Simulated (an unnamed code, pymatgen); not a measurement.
**Diffraction from NaRh with Na on site 2 exchanged with Rh on site 1**

Space group P-6m2 (no. 187), a = 2.7690 Å, c = 5.0111 Å.

```csv
site,atom,x,y,z
1e,Rh,2/3,1/3,0
1b,Na,0,0,1/2
```

A made-up structure: cell and coordinates come from a PBE relaxation of a made-up starting structure.

The pattern is calculated, not measured: kinematic powder X-ray diffraction, neutral independent atoms without anomalous dispersion, Lorentz-polarisation factor of an unpolarised beam without monochromator (pymatgen; isotropic B of 0.85 Å² (Rh) and 1.11 Å² (Na)).

Radiation: Mo Kα (mean) X-rays, λ = 0.71073 Å; lines of intensity 0.1 or more. Sites are counted in the order of the table. The series: Na on site 2 exchanged with Rh on site 1. At x = 0.3 the mixed sites hold 0.7 Rh, 0.3 Na (multiplicity 1); 0.7 Na, 0.3 Rh (multiplicity 1), and the other members scale with x.

The cell is held, so positions stay and only intensities move (strongest line of each pattern = 100).

```csv
2θ (°),hkl,x = 0,0.05,0.15,0.2,0.3
8.13,001,68.1,56.4,35.5,26.5,12.1
16.31,002,30.1,30.8,32.0,32.5,33.4
17.04,100,43.4,39.8,33.4,30.6,26.2
18.91,101,100.0,100.0,100.0,100.0,100.0
23.67,102,32.7,29.9,25.0,22.9,19.5
24.57,003,3.6,3.0,1.9,1.4,0.6
29.75,110,13.2,13.5,14.1,14.3,14.7
30.05,103,21.8,21.8,21.7,21.7,21.6
30.89,111,10.0,8.3,5.2,3.9,1.8
32.96,004,3.0,3.0,3.1,3.2,3.3
34.10,112,15.5,15.8,16.5,16.7,17.2
34.48,200,4.4,4.0,3.3,3.0,2.5
35.49,201,11.4,11.3,11.3,11.2,11.2
37.33,104,6.4,5.8,4.8,4.3,3.6
38.36,202,5.7,5.2,4.3,3.9,3.2
38.95,113,4.3,3.5,2.2,1.7,0.8
```

Among lines that reach an intensity of 2 and stay in both lists, at x = 0.3 002 rises most in proportion (30.1 to 33.4) and 001 falls most (68.1 to 12.1). Each list is scaled to its own strongest line, so a change of that line moves all others; ratios of lines are what counts.

The contrast between Na and Rh is 34 electrons for X-rays and 2.25 fm for neutrons (3.63 and 5.88 fm).

The same ends with neutrons of λ = 1 Å (isotropic B of 1.16 Å² (Rh) and 1.86 Å² (Na)), 2θ from 2° to 75°, the lines of either list (24 at most); a dash means under 0.1:

```
2θ (°)  hkl  x = 0    0.3
 11.45  001    7.4    1.2
 23.02  002   30.1   30.7
 24.07  100   24.4   21.5
 26.73  101  100.0  100.0
 33.55  102   23.6   20.6
 34.84  003    0.8    0.1
 42.34  110   22.4   22.8
 42.79  103   33.6   33.5
 44.01  111    3.2    0.5
 47.05  004    5.7    5.8
 48.74  112   31.4   32.0
 49.29  200    4.8    4.0
 50.78  201   21.8   21.7
 53.52  104    7.8    6.5
 55.07  202    7.3    6.0
 55.95  113    2.1    0.3
 59.85  005    0.3      -
 61.77  203   12.9   12.7
 65.13  114   14.3   14.5
 65.46  105   10.9   10.8
 66.96  210    4.4    3.5
 68.19  211   19.5   19.2
 70.51  204    3.8    3.0
 71.84  212    7.3    5.8
```

Wall times in the study that this comes from, which may hold more runs than are used here (NaRh), all on 4 threads of Arm Neoverse V2, shared host:

| program | run | level | atoms | k-mesh | cutoff | runs | wall time |
| --- | --- | --- | --- | --- | --- | --- | --- |
| pymatgen | X-ray powder pattern | – | – | – | – | 5 | 1.2 to 1.3 s each |
| pymatgen | neutron powder pattern | – | – | – | – | 2 | 1.3 s each |
| unnamed code | cell relaxation | PBE | 2 | 10×10×6 | 420 eV | 1 | 4.7 s |

[Logs are printed without paths, hosts, clocks, repeated set-up lines and the standing remarks that a program may print on its own settings, such as how far it seeks lower states.]

[A formula made up here can match a known compound.]
